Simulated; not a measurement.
# Offsets and T(E) for GaAs/GaP, part 3 of 5

Wanted: offsets, T(E) and decay with thickness for GaAs/GaP. The lead is GaAs zinc blende(001) and the layer set into it GaP zinc blende(001), on a common net of side 4.066 Å (+0.0 % and +4.4 % against typed lattice constants near PBE's). Layer spacings come from each crystal relaxed along the normal on that net, and the joins take bond lengths estimated from both crystals. The first steps treat the bulk crystals alone. r2SCAN has lattice constants of its own, so the true strain differs.

r2SCAN DFT, plane waves, PAW files (the session's first sound run).

So far, gap on path (eV): step 3 (band edges, strain 0.0436, crystal GaP zinc blende(001)) 0.976; step 5 (the bulk crystal and its band edges, strain 0, crystal GaAs zinc blende(001)) 0.724. Also slowest decay in the lead, at its filling level (Å⁻¹): step 6 (transmission through the layer, stack GaAs 14 / GaP 2 …) 0.0438.

### Step 7. T(E) of the stack, stack GaAs 14 / GaP 6, barrier thickness 7.72 Å

Level of this step: r2SCAN DFT, plane waves, PAW files; ballistic transmission by layer matching, the first crystal as both leads.

System of this step: GaAs (14) / GaP (6). The cell holds 20 atoms: 10 Ga, 7 As and 3 P. Its edges and angles: a = 4.066 Å, b = 4.066 Å, c = 27.334 Å, α = 90.0°, β = 90.0°, γ = 90.0°. Regions: 0: GaAs, 14 atoms (7 Ga and 7 As); 1: GaP, 6 atoms (3 Ga and 3 P). The structure's axis is c.

A thicker layer on the same net, with the same lead.

Input file input.yaml:

```yaml
crystal:
  lattice:
    - [4.066, 0.0, 0.0]
    - [0.0, 4.066, 0.0]
    - [0.0, 0.0, 27.3344612692]
  atoms:
    - { symbol: Ga, position: [0.0, 0.0, 0.0] }
    - { symbol: As, position: [0.5, 0.0, 0.0511197621] }
    - { symbol: Ga, position: [0.5, 0.5, 0.1022395242] }
    - { symbol: As, position: [0.0, 0.5, 0.1533592862] }
    - { symbol: Ga, position: [0.0, 0.0, 0.2044790483] }
    - { symbol: As, position: [0.5, 0.0, 0.2555988104] }
    - { symbol: Ga, position: [0.5, 0.5, 0.3067185725] }
    - { symbol: As, position: [0.0, 0.5, 0.3578383345] }
    - { symbol: Ga, position: [0.0, 0.0, 0.4089580966] }
    - { symbol: As, position: [0.5, 0.0, 0.4600778587] }
    - { symbol: Ga, position: [0.5, 0.5, 0.5111976208] }
    - { symbol: As, position: [0.0, 0.5, 0.5623173828] }
    - { symbol: Ga, position: [0.0, 0.0, 0.6134371449] }
    - { symbol: As, position: [0.5, 0.0, 0.664556907] }
    - { symbol: Ga, position: [0.5, 0.5, 0.7177195057] }
    - { symbol: P, position: [0.0, 0.5, 0.7651360429] }
    - { symbol: Ga, position: [0.0, 0.0, 0.81255258] }
    - { symbol: P, position: [0.5, 0.0, 0.8599691172] }
    - { symbol: Ga, position: [0.5, 0.5, 0.9073856544] }
    - { symbol: P, position: [0.0, 0.5, 0.9548021916] }
kpoints:
  mp_grid: { grid: [6, 6, 1] }
scf:
  occupations: { method: fermi_dirac, width: 0.02585 }
  max_iter: 120
hamiltonian:
  xc: r2scan
output:
  eigenvalues: true
  transmission:
    leads: [[6, 8]]
    kpoints: [[0.0, 0.0]]
    e_range: [-1.86, 2.34]
    de: 0.05
  write_potential: true
  write_density: true
  volumetric_format: npy
  elf: true
```

Launch:

```sh
dft run input.yaml --threads 4 --pin off --max-ram 10240MiB --backend cpu --events-out ev --progress --plain --runs-dir out
```

Numbers of over 12 decimals in the logs are rounded to 6 here.

The program printed:

```text
[...]
Crystal: 20 atoms, lattice volume = 451.903 Å³
Basis set: ecut = 500 eV, 11563 PW (Γ), exchange–correlation on 120×120×800 points (64 copies of the dense FFT grid, shifted against one another)
Bands: 150, of which v1, the nominal top of the filled ones, is band 125 counted from 1 (124 counted from 0)
Symmetry: 4 space group operations
[...]
k-points: 16 of 36
[...]
SCF iter   1: F=—  HF=-74241.258237 eV  |F-HF|=—  |Δ(HF+E_count)|=         —  Δρ=8.25e-3  dr2=2.03e-1  dr2_τ=4.55e-2  ethr=1.77e-3  ⟨swp⟩=6.1  Hψ=8795  notcnv=0  defer=39
[...]
SCF iter   9: F=-74241.321837 eV  HF=-74241.321837 eV  |F-HF|=9.65e-8  |Δ(HF+E_count)|=   1.52e-7  Δρ=2.39e-6  dr2=9.34e-8  dr2_τ=9.98e-10  ethr=4.00e-11  ⟨swp⟩=10.0  Hψ=10003  notcnv=0
SCF 1 converged in 9 iterations: F = -74241.321837 eV  dr2 = 9.34e-8
[...]
transmission: 4 of 37 steps passed
transmission: 8 of 37 steps passed
[...]
transmission: 37 of 37 steps passed
SCF converged after 9 iterations
Free energy (F): -74241.321837 eV
[...]
Internal energy: -74241.321837 eV  (E = F + TS)
E sigma→0 (E₀):  -74241.321837 eV
Fermi energy:    7.855350 eV
[...]
--- Band table (eV; the first three rows and the last of 16) ---
  k-point 0: bands = [... 121 lower, 6.8156, 7.2066, 7.2158, 7.3975, 8.3181, 8.3580, 8.5598, 8.8834, ... 21 higher]
  k-point 1: bands = [... 121 lower, 6.7504, 6.9459, 6.9982, 7.0796, 8.8343, 9.1790, 9.3098, 9.3288, ... 21 higher]
  k-point 2: bands = [... 121 lower, 6.3880, 6.4062, 6.5215, 6.6677, 8.8826, 8.9181, 9.2853, 9.3364, ... 21 higher]
  k-point 15: bands = [... 121 lower, 4.6597, 4.7078, 4.7096, 4.7188, 9.1230, 9.2899, 9.3830, 9.4391, ... 21 higher]
--- Transmission ---
  basis      : 177 plane waves across, 37 finite elements along
  points     : 1, as listed
[...]
channels       : 0.000000e0 a spin
[...]
slowest decay  : 0.0436 /Å at (0.0000, 0.0000)
  junction   : crystal 0 to crystal 0, 10.48 to 35.02 Å
    transmission   : 0.000000e0 a spin
[...]
```

The job ended after 98 s (4 threads of Arm Neoverse V1, shared host; peak memory 2.8 GiB; 6.4 min of CPU time).

Numbers from this step:

| Quantity | Value |
| --- | --- |
| free energy | -74241.3218 eV |
| Fermi energy | 7.855 eV |
| potential step in the lower lead | 0.6 meV |

One spin. Transmission, mean over the listed wavevectors against energy, zero at the Fermi level:

```
energy (eV)  transmission, mean over the listed wavevectors
     -1.810                                            2.71
     -1.610                                            2.41
     -1.410                                            2.13
     -1.210                                            1.89
     -1.010                                            1.66
     -0.810                                            1.42
     -0.610                                            1.04
     -0.410                                           0.533
     -0.210                                               0
     -0.010                                               0
      0.190                                               0
      0.390                                           0.495
      0.590                                           0.743
      0.790                                           0.794
      0.990                                           0.941
      1.190                                            1.40
      1.390                                            2.42
      1.590                                            2.48
      1.790                                            2.43
      1.990                                            2.27
      2.190                                            1.44
```

Electrostatic potential energy in the ca plane at fractional y = 0.000, with atoms of Ga and As and P within 0.2 Å of it. With pseudopotentials it is smooth inside the atoms' cores, unlike the true potential.

Values in eV, 6 rows by 16 columns, each cell a mean:
```
-11   8  11  11   4 -14  -2  10  11   9  -9 -10   8  11  10  -8
  1  -3   7  11   9   3  -1   1  10  10   5   1  -2   9  11   6
  0   8   1  11  11   9   1   1   9  11  10  -5 -15   5  11  10
  1   2   2  11  11   8  -2  -2   9  11  10  -3 -15   6  11  10
 -2   2   9  11   8  -3   1   5  11  10   1  -1   4  10  10   2
-13   7  11  11   3 -15  -4  10  11   9 -11 -12   8  11   9 -10
```
Columns run along c (16.0 Å, from fractional 0.41 to 1.00 of the cell; values clipped at the 3rd and 97th percentile), rows up along a (4.1 Å). Atoms in or near the plane, at fractional coordinates: As at (0.46, 0.50), Ga at (0.61, 0.00), As at (0.66, 0.50), Ga at (0.81, 0.00), P at (0.86, 0.50).

Valence density in the ca plane at fractional y = 0.000, with atoms of Ga and As and P within 0.2 Å of it. It is the smooth field of the valence electrons, not physical close to the nuclei.

Ten steps, logarithmic in the rise over the least value, from '0' (0 e/Å³) to '9' (37 e/Å³), each cell a mean:
```
85200000000002587310000000001478410000000000
32110000000001233111000000000133211000000000
11111100000000011111100000000011111110000000
11244210000000001234310000000001134421000000
01478521000000001368731000000001258751000000
02589621000000001379731000000001268852100000
01366410000000001256521000000001146631000000
11222110000000011122210000000001122210000000
21111000000000122111000000000122111100000000
64110000000001465210000000001356310000000000
96200000000002798310000000001599510000000001
```
Columns run along c (16.0 Å, from fractional 0.00 to 0.59 of the cell), rows up along a (4.1 Å). Atoms in or near the plane, at fractional coordinates: Ga at (0.00, 0.00), As at (0.05, 0.50), Ga at (0.20, 0.00), As at (0.26, 0.50), Ga at (0.41, 0.00), As at (0.46, 0.50).

ELF in the ca plane at fractional y = 0.000, with atoms of Ga and As and P within 0.2 Å of it. It is the smooth field of the valence electrons, not physical close to the nuclei.

Ten even steps from '0' (0.01) to '9' (0.77), each cell a mean:
```
01343100000232100234200000133200134310000023
23587520000122222477631000022322368742000012
47998763100012336998764100012234799875200001
79976776200001369986777410001248997677520000
88632587410000268842478620000148862368730000
78622487410000268732378620000148852258730000
89854687300000269964577510000148974478620000
69998774100012358998776200001246998776410001
35898641000122334698752000012233589864100012
02355310000133201356420000123211246521000023
10232000000232010233100000133101133200000123
```
Columns run along c (16.0 Å, from fractional 0.00 to 0.59 of the cell), rows up along a (4.1 Å). Atoms in or near the plane, at fractional coordinates: Ga at (0.00, 0.00), As at (0.05, 0.50), Ga at (0.20, 0.00), As at (0.26, 0.50), Ga at (0.41, 0.00), As at (0.46, 0.50).

At the listed wavevectors the lead's channels close after -0.41 eV and open again at +0.34 eV (grid energies). At +0.54 eV, 0.2 eV over the upper of these grid energies, the mean transmission is 0.72, and at -0.61 eV it is 1.0. In the worse lead the potential repeats within 0.6 meV, which the program lets pass.

### Step 8. Transmission through the layer, stack GaAs 14 / GaP 8, barrier thickness 10.31 Å

System of this step: GaAs (14) / GaP (8). The cell holds 22 atoms: 11 Ga, 7 As and 4 P. Cell: a = 4.066 Å, b = 4.066 Å, c = 30.064 Å, α = 86.1°, β = 86.1°, γ = 90.0°. Regions: 0: GaAs, 14 atoms (7 Ga and 7 As); 1: GaP, 8 atoms (4 Ga and 4 P). The structure's axis is c.

A thicker layer on the same net, with the same lead.

Input file input.yaml:

```yaml
crystal:
  lattice:
    - [4.066, 0.0, 0.0]
    - [0.0, 4.066, 0.0]
    - [2.033, 2.033, 29.9266722678]
  atoms:
    - { symbol: Ga, position: [0.0, 0.0, 0.0] }
    - { symbol: As, position: [0.476654084, -0.023345916, 0.0466918321] }
    - { symbol: Ga, position: [0.4533081679, 0.4533081679, 0.0933836642] }
    - { symbol: As, position: [-0.0700377481, 0.4299622519, 0.1400754963] }
    - { symbol: Ga, position: [-0.0933836642, -0.0933836642, 0.1867673284] }
    - { symbol: As, position: [0.3832704198, -0.1167295802, 0.2334591605] }
    - { symbol: Ga, position: [0.3599245037, 0.3599245037, 0.2801509925] }
    - { symbol: As, position: [-0.1634214123, 0.3365785877, 0.3268428246] }
    - { symbol: Ga, position: [-0.1867673284, -0.1867673284, 0.3735346567] }
    - { symbol: As, position: [0.2898867556, -0.2101132444, 0.4202264888] }
    - { symbol: Ga, position: [0.2665408395, 0.2665408395, 0.4669183209] }
    - { symbol: As, position: [-0.2568050765, 0.2431949235, 0.513610153] }
    - { symbol: Ga, position: [-0.2801509925, -0.2801509925, 0.5603019851] }
    - { symbol: As, position: [0.1965030914, -0.3034969086, 0.6069938172] }
    - { symbol: Ga, position: [0.172224231, 0.172224231, 0.6555515379] }
    - { symbol: P, position: [-0.3494304569, 0.1505695431, 0.6988609138] }
    - { symbol: Ga, position: [-0.3710851449, -0.3710851449, 0.7421702898] }
    - { symbol: P, position: [0.1072601672, -0.3927398328, 0.7854796657] }
    - { symbol: Ga, position: [0.0856054792, 0.0856054792, 0.8287890416] }
    - { symbol: P, position: [-0.4360492088, 0.0639507912, 0.8720984175] }
    - { symbol: Ga, position: [-0.4577038967, -0.4577038967, 0.9154077934] }
    - { symbol: P, position: [0.0206414153, -0.4793585847, 0.9587171694] }
kpoints:
  mp_grid: { grid: [6, 6, 1] }
scf:
  occupations: { method: fermi_dirac, width: 0.02585 }
  max_iter: 120
hamiltonian:
  xc: r2scan
output:
  eigenvalues: true
  transmission:
    leads: [[6, 8]]
    kpoints: [[0.0, 0.0]]
    e_range: [-1.86, 2.34]
    de: 0.05
  write_potential: true
  write_density: true
  volumetric_format: npy
```

The program printed:

```text
[...]
k-point 19: bands = [... 130 lower, 4.5638, 4.5755, 4.6196, 4.6461, 9.1279, 9.3017, 9.3414, 9.3471, ... 23 higher]
--- Transmission ---
  basis      : 177 plane waves across, 41 finite elements along
  points     : 1, as listed
[...]
channels       : 0.000000e0 a spin
[...]
slowest decay  : 0.0437 /Å at (0.0000, 0.0000)
  junction   : crystal 0 to crystal 0, 10.48 to 37.61 Å
    transmission   : 0.000000e0 a spin
[...]
[key lines of the parts left out:]
SCF converged after 10 iterations
Free energy (F): -78791.701764 eV
Fermi energy:    7.780740 eV
```

It took 2.6 min on 4 threads; peak memory 3.4 GiB.

One spin. Transmission, mean over the listed wavevectors against energy, zero at the Fermi level:

```
energy (eV)  transmission, mean over the listed wavevectors
     -1.810                                            2.96
     -1.610                                            2.84
     -1.410                                            2.28
     -1.210                                            1.73
     -1.010                                            1.36
     -0.810                                            1.11
     -0.610                                           0.896
     -0.410                                           0.544
     -0.210                                               0
     -0.010                                               0
      0.190                                               0
      0.390                                           0.314
      0.440                                           0.492
      0.590                                           0.516
      0.790                                           0.623
      0.990                                           0.766
      1.190                                            1.51
      1.390                                            1.93
      1.590                                            2.26
      1.790                                            2.49
      1.890                                            2.52
      1.990                                            2.46
      2.190                                            1.41
```

At the listed wavevectors the lead's channels close after -0.41 eV and open again at +0.34 eV (grid energies). At +0.54 eV, 0.2 eV over the upper of these grid energies, the mean transmission is 0.46, and at -0.61 eV it is 0.90. In the worse lead the potential repeats within 0.4 meV, which the program lets pass.

### Step 9. Transmission through the layer, stack GaAs 14 / GaP 12, barrier thickness 15.49 Å

System of this step: GaAs (14) / GaP (12). The cell holds 26 atoms: 13 Ga, 7 As and 6 P. Cell: a = 4.066 Å, b = 4.066 Å, c = 35.229 Å, α = 86.7°, β = 86.7°, γ = 90.0°. Regions: 0: GaAs, 14 atoms (7 Ga and 7 As); 1: GaP, 12 atoms (6 Ga and 6 P). The structure's axis is c.

A thicker layer on the same net, with the same lead.

Input file input.yaml:

```yaml
crystal:
  lattice:
    - [4.066, 0.0, 0.0]
    - [0.0, 4.066, 0.0]
    - [2.033, 2.033, 35.111094265]
  atoms:
    - { symbol: Ga, position: [0.0, 0.0, 0.0] }
    - { symbol: As, position: [0.4801012873, -0.0198987127, 0.0397974255] }
    - { symbol: Ga, position: [0.4602025745, 0.4602025745, 0.0795948509] }
    - { symbol: As, position: [-0.0596961382, 0.4403038618, 0.1193922764] }
    - { symbol: Ga, position: [-0.0795948509, -0.0795948509, 0.1591897018] }
    - { symbol: As, position: [0.4005064364, -0.0994935636, 0.1989871273] }
    - { symbol: Ga, position: [0.3806077236, 0.3806077236, 0.2387845527] }
    - { symbol: As, position: [-0.1392909891, 0.3607090109, 0.2785819782] }
    - { symbol: Ga, position: [-0.1591897018, -0.1591897018, 0.3183794036] }
    - { symbol: As, position: [0.3209115855, -0.1790884145, 0.3581768291] }
    - { symbol: Ga, position: [0.3010128727, 0.3010128727, 0.3979742545] }
    - { symbol: As, position: [-0.21888584, 0.28111416, 0.43777168] }
    - { symbol: Ga, position: [-0.2387845527, -0.2387845527, 0.4775691054] }
    - { symbol: As, position: [0.2413167346, -0.2586832654, 0.5173665309] }
    - { symbol: Ga, position: [0.2206228339, 0.2206228339, 0.5587543322] }
    - { symbol: P, position: [-0.2978343735, 0.2021656265, 0.5956687471] }
    - { symbol: Ga, position: [-0.316291581, -0.316291581, 0.6325831619] }
    - { symbol: P, position: [0.1652512116, -0.3347487884, 0.6694975768] }
    - { symbol: Ga, position: [0.1467940042, 0.1467940042, 0.7064119916] }
    - { symbol: P, position: [-0.3716632032, 0.1283367968, 0.7433264064] }
    - { symbol: Ga, position: [-0.3901204106, -0.3901204106, 0.7802408213] }
    - { symbol: P, position: [0.0914223819, -0.4085776181, 0.8171552361] }
    - { symbol: Ga, position: [0.0729651745, 0.0729651745, 0.854069651] }
    - { symbol: P, position: [-0.4454920329, 0.0545079671, 0.8909840658] }
    - { symbol: Ga, position: [-0.4639492403, -0.4639492403, 0.9278984807] }
    - { symbol: P, position: [0.0175935522, -0.4824064478, 0.9648128955] }
kpoints:
  mp_grid: { grid: [6, 6, 1] }
scf:
  occupations: { method: fermi_dirac, width: 0.02585 }
  max_iter: 120
hamiltonian:
  xc: r2scan
output:
  eigenvalues: true
  dos: { projected: true, e_range: [-5, 7], de: 0.05 }
  transmission:
    leads: [[6, 8]]
    kpoints: [[0.0, 0.0]]
    e_range: [-1.86, 2.34]
    de: 0.05
  write_potential: true
  write_density: true
  volumetric_format: npy
checkpoint:
  write: b12.run
  compress: false
  write_wavefunctions: false
```

The program printed:

```text
[...]
Crystal: 26 atoms, lattice volume = 580.469 Å³
Basis set: ecut = 500 eV, 14857 PW (Γ), exchange–correlation on 120×120×1080 points (64 copies of the dense FFT grid, shifted against one another)
Bands: 183, of which v1, the nominal top of the filled ones, is band 152 counted from 1 (151 counted from 0)
Symmetry: 1 space group operations
k-points: 20 of 36 (time reversal used)
[...]
k-point 19: bands = [... 148 lower, 4.4755, 4.4965, 4.5169, 4.5415, 9.0244, 9.1584, 9.2015, 9.2496, ... 27 higher]
--- Transmission ---
  basis      : 177 plane waves across, 48 finite elements along
  points     : 1, as listed
[...]
channels       : 0.000000e0 a spin
[...]
slowest decay  : 0.0438 /Å at (0.0000, 0.0000)
  junction   : crystal 0 to crystal 0, 10.48 to 42.80 Å
    transmission   : 0.000000e0 a spin
[...]
[key lines of the parts left out:]
SCF converged after 9 iterations
Free energy (F): -87892.465210 eV
Fermi energy:    7.666410 eV
```

The job ended after 3.5 min (4 threads; peak memory 4.4 GiB).

At the listed wavevectors the lead's channels close after -0.41 eV and open again at +0.39 eV (grid energies). At +0.59 eV, 0.2 eV over the upper of these grid energies, the mean transmission is 0.29, and at -0.61 eV it is 0.72. In the worse lead the potential repeats within 0.4 meV, which the program lets pass.

### Step 10. The series together

Times are for 4 threads of Arm Neoverse V1, shared host. The series side by side:

```csv
no.,barrier thickness (Å),potential step in the lower lead (meV),time,memory (GiB)
1,2.53,0.3,71 s,2.1
2,7.72,0.6,98 s,2.8
3,10.31,0.4,2.6 min,3.4
4,15.49,0.4,3.5 min,4.4
```

The runs together. The transmission, mean over the listed wavevectors by energy, zero at the Fermi level:

```csv
energy (eV),2.53,7.72,10.31,15.49
-1.810,2.64,2.71,2.96,2.48
-1.610,2.68,2.41,2.84,2.49
-1.410,2.71,2.13,2.28,2.99
-1.210,2.72,1.89,1.73,1.87
-1.110,2.72,1.77,1.52,1.35
-1.010,2.72,1.66,1.36,1.10
-0.810,2.68,1.42,1.11,0.865
-0.610,2.36,1.04,0.896,0.720
-0.410,0.970,0.533,0.544,0.413
-0.210,0,0,0,0
-0.010,0,0,0,0
0.190,0,0,0,0
0.390,0.898,0.495,0.314,0.0873
0.590,0.969,0.743,0.516,0.292
0.790,0.938,0.794,0.623,0.368
0.840,0.998,0.809,0.625,0.733
0.990,0.914,0.941,0.766,0.555
1.190,1.57,1.40,1.51,1.79
1.390,2.12,2.42,1.93,2.07
1.590,2.31,2.48,2.26,2.41
1.690,2.37,2.46,2.39,2.49
1.790,2.42,2.43,2.49,2.36
1.890,2.44,2.37,2.52,2.20
1.940,2.45,2.33,2.51,2.14
1.990,2.45,2.27,2.46,2.10
2.190,2.02,1.44,1.41,1.62
```

### Step 11. Band offsets

This step: Band offsets by the line-up of averaged potentials, r2SCAN DFT, plane waves, PAW files.

The middles of both crystals in the thickest stack are taken as bulk-like. The averaged potential there ties each bulk run's band edges to one scale.

Input file align.yaml:

```yaml
offset:
  left: { bulk: { run: GaAs.run }, window: [6.316, 11.905], period: 2.7947 }
  right: { bulk: { run: GaP.run }, window: [24.135, 29.299], period: 2.5922 }
  interface: { run: b12.run, axis: 3 }
```

Launch:

```sh
dft align-bands align.yaml -- --threads 4 --pin off
```

The program printed:

```text
valence offset -0.196 eV, conduction offset +0.056 eV (right less left)
  left: levels by r2scan on the potential of r2scan; from 6.32 to 11.90 Å its average varies by 0.0004 eV and climbs by +0.0003; the bulk's density to 0.00 %
  right: levels by r2scan on the potential of r2scan; from 24.14 to 29.30 Å its average varies by 0.0031 eV and climbs by -0.0031; the bulk's density to 0.00 %
  line-up -1.8408 eV
```

Wall time 0.09 s (4 threads).

Numbers from this step:

* valence-band offset: -0.1959 eV
* conduction-band offset: 0.05624 eV
* line-up of the mean potentials: -1.841 eV
* climb of the potential across the left window: 2.79e-4 eV
* climb of the potential across the right window: -0.003106 eV

The valence offset is -0.20 eV. Inside the windows the averaged potential varies by 0.0031 eV at most, within the program's limit of 0.03 eV. By hand: the valence edge lies +1.629 eV from the mean potential in the first crystal and +3.274 eV in the second, and the means differ by -1.841 eV across the join, so the offset is (+3.274) − (+1.629) + (-1.841) = -0.196 eV.

[end of part 3 of 5]

[Logs are printed without paths, hosts, clocks, repeated set-up lines and the standing remarks that a program may print on its own settings, such as how far it seeks lower states.]

[Hosts, paths, dates, database ids (printed as entryN), source tags and the programs' standing remarks are cut or masked in the printed files.]
